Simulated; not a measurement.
## Zr8CN7 (random rock-salt alloy of ZrC and ZrN): energy less the lowest against volume, fitted and tested on a withheld row

System: Zr8CN7 (random rock-salt alloy of ZrC and ZrN), 32 Zr, 28 N and 4 C in the cell. Rock-salt ZrC, 2 x 2 x 2 conventional cells, 28 of 32 C sites given to N at random (x = 0.875), lattice by Vegard's rule (a = 4.592 A); displaced by a Gaussian of 0.02 A. From the study “Random rock-salt alloy of ZrC and ZrN: a scan of the volume by script”.

Method: Kohn-Sham DFT, LDA, PAW set soft_1, plane waves. With the ions carried along unrelaxed the modulus tends to lie above the relaxed one.

The atoms were relaxed once at the start and then carried along with the cell. A modulus read from these rows is that of clamped ions, which lies above the relaxed one where the sites aren't fixed by symmetry.

Results; the value marked ? is withheld:

| volume (Å³/atom) | energy less the lowest (meV/atom) |
| --- | --- |
| 11.015 | 39.2 |
| 11.378 | ? |
| 11.741 | 0.0 |
| 12.104 | 11.1 |
| 12.468 | 38.8 |
| 12.831 | 80.3 |
| 13.194 | 133.6 |

Q: Fit the rows given and predict the energy less the lowest at volume = 11.378 Å³/atom.

**Law.** Energy against volume follows the Birch–Murnaghan form, which is a polynomial in the Eulerian strain: third order, a cubic in t = (V/12.104)^(−2/3) − 1. In symbols, E = c0 + c1 t + c2 t² + c3 t³, with energy less the lowest in meV/atom.

**Fit.** Least squares on 6 rows gives c0 = 11.133, c1 = -990.483, c2 = 21711.1 and c3 = 3518.36.

| volume (Å³/atom) | t | computed | fit | computed − fit |
| --- | --- | --- | --- | --- |
| 11.015 | 0.064869 | 39.2 | 39.20 | 0.00 |
| 11.741 | 0.020507 | 0.0 | -0.02 | 0.02 |
| 12.104 | 0 | 11.1 | 11.13 | -0.03 |
| 12.468 | -0.019559 | 38.8 | 38.79 | 0.01 |
| 12.831 | -0.038139 | 80.3 | 80.29 | 0.01 |
| 13.194 | -0.055863 | 133.6 | 133.60 | 0.00 |

The slope vanishes at t = 0.02269, so the minimum lies at V = 12.104 × (1 + t)^(−3/2) = 11.7 Å³/atom. There B = V d²E/dV² = (4/9)(1 + t)² (d²E/dt²) / V = 279 GPa.

Shape and fractional positions are held, so this modulus can lie above that of a cell free to relax.

**Prediction.** At volume = 11.378 Å³/atom, t = 0.042098, so the law predicts 8.18 meV/atom. The computed value is 8.3 meV/atom, 0.12 above the prediction. The row lies between fitted rows, so this is an interpolation. The miss is 7.4 times the rms residual of the fit, 0.02.

Wall times in the study that this comes from, which may hold more runs than are used here (single point, LDA, Zr8CN7, 64 atoms, k-mesh 2×2×2, cutoff 420 eV): 7 runs, 39 to 51 s each, on 4 threads of Arm Neoverse V2, shared host.

[Hosts, paths, dates, database ids (printed as entryN), source tags and the programs' standing remarks are cut or masked in the printed files.]

[Scripts of this kind were picked in part by their result: those with far moves, changed bonds, near-zero gaps or large misses at database cells are mostly left out.]
